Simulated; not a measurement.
Rows from a G0W0 calculation on WS2 (2H monolayer) (G0W0 on PBEsol, plane waves, PAW; 9×9×1 mesh, 483 empty bands, screening to 90 eV), in eV. Spin-orbit coupling is left out.

```
row                      k  band   start       Σx  Σc at the solution      Vxc
  A  (0.333, 0.333, 0.000)    v1  -5.712  -18.830               0.397  -18.249
  B  (0.333, 0.333, 0.000)    c1  -3.675  -15.837              -3.597  -20.114
  C  (0.333, 0.333, 0.000)    c2  -2.457  -12.020              -4.240  -16.970
  D  (0.111, 0.222, 0.000)    c2  -2.809  -14.705              -4.196  -19.578
  E  (0.111, 0.222, 0.000)    c1  -3.633  -13.155              -3.608  -17.361
  F  (0.111, 0.222, 0.000)    v1  -6.667  -19.488               1.218  -18.020
```

Work out each quasiparticle level and how far it moved.

The quasiparticle equation reads E = start + Σx + Σc(E) − Vxc.

```
row  E (eV)  shift (eV)
  A  -5.896      −0.185
  B  -2.995      +0.680
  C  -1.747      +0.710
  D  -2.131      +0.677
  E  -3.035      +0.598
  F  -6.917      −0.250
```

The gap over the computed points goes from 2.04 eV to 2.86 eV.

Limits: not at the basis limit; coarse mesh for a sheet; no spin-orbit coupling.

The run (G0W0, PBEsol, WS2, 3 atoms, k-mesh 9×9×1, cutoff 420 eV, 483 empty bands, screening cutoff 90 eV, contour deformation) took 58 s on 1 × NVIDIA H100 80GB HBM3 (shared by up to 6 runs) with 3 threads of AMD EPYC 7R13 (Zen 3), shared host.

[Paths, hosts, dates, memory and timing lines, banners, echoed tables and standing remarks are left out of the program output.]

[Logs are printed without paths, hosts, clocks, repeated set-up lines and the standing remarks that a program may print on its own settings, such as how far it seeks lower states.]

[Runs of the session that timed out or met a known fault of the program may be left out.]

[Cells called generated may have been cut or substituted from an entry of the Crystallography Open Database or the Materials Project.]

[Hosts, paths, dates, database ids (printed as entryN), source tags and the programs' standing remarks are cut or masked in the printed files.]
